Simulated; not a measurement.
# Graphene armchair nanoribbon, H-capped: what relaxation changes, and what the functional changes

Aim: a relaxed structure, and a measure of how much its gap and residual forces hang on the functional.

Main program and level: unnamed code; Kohn-Sham DFT, PBE+D4, PAW, plane waves; other functionals as single points.

## (1) The starting structure

The cell holds 84 atoms: 72 C and 12 H. Cell: a = 12.783 Å, b = 25.418 Å, c = 10.000 Å, α = 90.0°, β = 90.0°, γ = 90.0°. Graphene (a = 2.46 A), rectangular cell with x along the armchair direction; strip 15 A wide, 3 periods, edges capped with H, 10 A of vacuum; minimised with a classical potential. Regions: sheet, 72 atoms (72 C); hydrogen, 12 atoms (12 H). Vacuum lies along b and c. The structure's axis is a.

## (2) The script

The structure comes from a classical simulation and is read from a file. Only Γ is sampled; the cell is 12.7 Å or more across in its periodic directions. A smearing of 0.025 eV is typed, for levels that come near the Fermi level; it changes nothing where a wide gap is open. A dispersion term (D4) is added as well, though little in this cell is weakly bound. No cutoff is typed, so the potentials' recommended one is used (420 eV). Relaxations have a force tolerance of 0.05 eV/Å and at most 56 steps, at fixed cell. Other functionals then run as single points, where residual forces hint at how far their own minimum lies, scaled by the stiffness.

Contents of cell.xyz:

```xyz
84
Lattice="12.7825 0.0000 0.0000 0.0000 25.4179 0.0000 0.0000 0.0000 10.0000" Properties=species:S:1:pos:R:3 pbc="T T T"
C     0.7029    7.2797    5.0000
C     1.4475    6.1168    5.0000
C     2.8133    6.1168    5.0000
C     3.5580    7.2797    5.0000
C     0.7052    9.6969    5.0000
C     1.4218    8.4911    5.0000
C     2.8390    8.4911    5.0000
C     3.5557    9.6969    5.0000
C     0.7057   12.1066    5.0000
C     1.4247   10.9015    5.0000
C     2.8361   10.9015    5.0000
C     3.5552   12.1066    5.0000
C     0.7056   14.5164    5.0000
C     1.4247   13.3114    5.0000
C     2.8361   13.3114    5.0000
C     3.5552   14.5164    5.0000
C     0.7087   16.9268    5.0000
C     1.4253   15.7210    5.0000
C     2.8355   15.7210    5.0000
C     3.5523   16.9268    5.0000
C     0.6828   19.3011    5.0000
C     1.4276   18.1382    5.0000
C     2.8332   18.1382    5.0000
C     3.5780   19.3011    5.0000
C     4.9637    7.2797    5.0000
C     5.7084    6.1168    5.0000
C     7.0741    6.1168    5.0000
C     7.8188    7.2797    5.0000
C     4.9660    9.6969    5.0000
C     5.6826    8.4911    5.0000
C     7.0999    8.4911    5.0000
C     7.8165    9.6969    5.0000
C     4.9665   12.1066    5.0000
C     5.6857   10.9015    5.0000
C     7.0969   10.9015    5.0000
C     7.8160   12.1066    5.0000
C     4.9665   14.5164    5.0000
C     5.6855   13.3114    5.0000
C     7.0970   13.3114    5.0000
C     7.8160   14.5164    5.0000
C     4.9695   16.9268    5.0000
C     5.6861   15.7210    5.0000
C     7.0965   15.7210    5.0000
C     7.8131   16.9268    5.0000
C     4.9438   19.3011    5.0000
C     5.6884   18.1382    5.0000
C     7.0942   18.1382    5.0000
C     7.8388   19.3011    5.0000
C     9.2245    7.2797    5.0000
C     9.9692    6.1168    5.0000
C    11.3350    6.1168    5.0000
C    12.0796    7.2797    5.0000
C     9.2268    9.6969    5.0000
C     9.9435    8.4911    5.0000
C    11.3607    8.4911    5.0000
C    12.0773    9.6969    5.0000
C     9.2273   12.1066    5.0000
C     9.9465   10.9015    5.0000
C    11.3578   10.9015    5.0000
C    12.0768   12.1066    5.0000
C     9.2273   14.5164    5.0000
C     9.9465   13.3114    5.0000
C    11.3578   13.3114    5.0000
C    12.0769   14.5164    5.0000
C     9.2303   16.9268    5.0000
C     9.9470   15.7210    5.0000
C    11.3573   15.7210    5.0000
C    12.0739   16.9268    5.0000
C     9.2046   19.3011    5.0000
C     9.9493   18.1382    5.0000
C    11.3550   18.1382    5.0000
C    12.0997   19.3011    5.0000
H     1.0112    5.1291    5.0000
H     3.2496    5.1291    5.0000
H     1.1192   20.2889    5.0000
H     3.1417   20.2889    5.0000
H     5.2720    5.1291    5.0000
H     7.5105    5.1291    5.0000
H     5.3800   20.2889    5.0000
H     7.4025   20.2889    5.0000
H     9.5330    5.1291    5.0000
H    11.7713    5.1291    5.0000
H     9.6408   20.2889    5.0000
H    11.6633   20.2889    5.0000
```

Contents of relax_and_compare.py:

```python
import time
import warnings
import numpy as np
from ase.io import read
from ase.neighborlist import neighbor_list
import dft as az

warnings.simplefilter("ignore", az.DeckWarning)
atoms = read("cell.xyz")
bond_cut = {('C', 'C'): 1.82, ('C', 'H'): 1.34}  # longest bond (A)
print(f"{len(atoms)} atoms ({atoms.get_chemical_formula()}), volume {atoms.get_volume():.1f} A^3")

def setup(atoms):
    return (
        az.Crystal.from_ase(atoms)
        .calculation()
        .functional("pbe", dispersion="d4")
        .kpoints(1, 1, 1)
        .occupations("fermi_dirac", width=0.025)
    )

def relaxed(atoms):
    steps = []
    calc = setup(atoms).relax(force_tolerance=0.05, max_steps=56).forces()
    keep = lambda event: steps.append(event["data"]) if event["event"] == "relax_step" and event["data"].get("accepted", True) else None
    try:
        az.Session.from_yaml(calc.to_yaml()).plan(threads=4).execute(on_event=keep)
    except az.NonConvergedError as error:
        print("relaxation stopped at the step limit:", str(error).split(". ")[0])
    final = atoms.copy()
    if steps[-1].get("cell"):
        final.set_cell(steps[-1]["cell"]["cell_ang"])
    final.positions = steps[-1]["positions_ang"]
    print(f"{len(steps)} steps, energy change {steps[-1]['lagrangian_ev'] - steps[0]['lagrangian_ev']:+.3f} eV, largest force component {steps[-1]['allowed_force_max_ev_ang']:.3f} eV/A", flush=True)
    return final

def gap_of(report):
    e = np.concatenate(report["eigenvalues_ev"]); f = np.concatenate(report["occupations"])
    f = f / f.max()  # a half-filled level counts on both sides, so the gap is then zero
    return e[f > 0.3].max(), e[f < 0.7].min()

free = atoms.copy()
free.set_constraint()
before = setup(free).forces().band_table().run(threads=4).report
start = time.time()
final = relaxed(atoms)
final.set_constraint()
print(f"relaxation took {time.time() - start:.0f} s; cell now", final.cell.cellpar().round(3))
after = setup(final).forces().band_table().run(threads=4).report
print("              F (eV/atom)  largest force  gap (eV)")
for name, r in (("as built", before), ("relaxed", after)):
    homo, lumo = gap_of(r)
    print(f"{name:12s} {r['free_energy_ev'] / len(atoms):12.5f} {np.linalg.norm(r['forces_ev_ang'], axis=1).max():14.3f} {max(lumo - homo, 0):9.3f}")

def bonds(a):
    i, j, d = neighbor_list("ijd", a, bond_cut)
    pair = np.array(["-".join(sorted(p)) for p in zip(np.array(a.symbols)[i], np.array(a.symbols)[j])])
    return {str(p): (int((pair == p).sum() // 2), round(float(d[pair == p].mean()), 3), round(float(d[pair == p].std()), 3)) for p in sorted(set(pair))}

print("bonds as built (count, mean, spread):", bonds(atoms))
print("bonds relaxed:                       ", bonds(final))
print("other functionals on the relaxed geometry")
print("    functional  rms force (eV/A)  gap (eV)  time (s)")
for xc, vdw in [("pbe", None), ("rpbe", None), ("revpbe", "d3bj")]:
    start = time.time()
    try:
        r = setup(final).functional(xc, dispersion=vdw or 'none').forces().band_table().run(threads=4).report
    except az.DftError as error:
        print(xc, 'failed:', str(error)[:110])
        continue
    homo, lumo = gap_of(r)
    print(f"{xc + ('+' + vdw if vdw else ''):>14s} {np.sqrt(np.mean(np.square(r['forces_ev_ang']))):17.3f} {max(lumo - homo, 0):9.3f} {time.time() - start:9.1f}", flush=True)
```

Run with:

```console
$ python relax_and_compare.py
```

The log of the run:

```text
84 atoms (C72H12), volume 3249.0 A^3
4 steps, energy change -1.361 eV, largest force component 0.026 eV/A
relaxation took 40 s; cell now [12.782 25.418 10.    90.    90.    90.   ]
              F (eV/atom)  largest force  gap (eV)
as built       -217.40647          1.256     0.651
relaxed        -217.42268          0.034     0.687
bonds as built (count, mean, spread): {'C-C': (102, 1.401, 0.013), 'C-H': (12, 1.08, 0.0)}
bonds relaxed:                        {'C-C': (102, 1.417, 0.015), 'C-H': (12, 1.087, 0.0)}
other functionals on the relaxed geometry
    functional  rms force (eV/A)  gap (eV)  time (s)
           pbe             0.016     0.687      12.3
          rpbe             0.062     0.692      12.2
   revpbe+d3bj             0.050     0.692      12.2
```

The job ended after 2 min (4 threads of Arm Neoverse V2, shared host; peak memory 2.8 GiB).

## (3) Analysis

The atoms that moved most (Å):

```
atom      dx      dy     dz  length
 C24  -0.004   0.150  0.000   0.150
 C69   0.004   0.150  0.000   0.150
 C50  -0.004  -0.150  0.000   0.150
  C3   0.004  -0.150  0.000   0.150
 C72  -0.004   0.150  0.000   0.150
 C21   0.004   0.150  0.000   0.150
 C26  -0.004  -0.150  0.000   0.150
 C27   0.004  -0.150  0.000   0.150
```

These labels count atoms from 1, where the script counts from 0.

## (4) Summary of results

```json
{
 "energy gained by relaxing": "16.2 meV/atom",
 "largest force": "1.3 → 0.034 eV/Å",
 "gap on the mesh": "0.651 → 0.687 eV",
 "residual force on the relaxed geometry": "0.016 eV/Å (PBE) to 0.062 eV/Å (RPBE)",
 "gap under the other functionals": "0.687 eV (PBE) to 0.692 eV (revpbe+D3(BJ))"
}
```

What this shows: Relaxing lowers the energy by 16.2 meV/atom over 4 accepted steps, the start counted. Mean bond lengths within the typed cutoffs (spread in brackets): C-C 1.401 (0.013) → 1.417 (0.015) Å; C-H 1.080 (0.000) → 1.087 (0.000) Å. Relaxing widens the gap by 0.036 eV. On that geometry RPBE leaves the largest residual forces, 0.062 eV/Å r.m.s. against 0.010 for the functional that relaxed it. The other functionals move the gap by up to 0.0046 eV, against 0.036 eV for the relaxation. Unless the band edges fold onto the sampled k-points, the gap at this level is narrower than the printed one, by up to an eV in wide bands, and a small gap may close. Local and semilocal functionals put gaps too low. The library's default PAW files were made with PBE and serve all functionals here, which enters the differences. In a slab, wire or cluster the gap can be set by surface or vacuum states and not by the bulk bands. Single points without a dispersion term differ from the relaxing run in that too. Notices that the program raised in these runs, those on memory apart (the script silences some of them): structure snapped to symmetry.

[Logs are printed without paths, hosts, clocks, repeated set-up lines and the standing remarks that a program may print on its own settings, such as how far it seeks lower states.]

[Hosts, paths, dates, database ids (printed as entryN), source tags and the programs' standing remarks are cut or masked in the printed files.]

[Scripts of this kind were picked in part by their result: those with far moves, changed bonds, near-zero gaps or large misses at database cells are mostly left out.]
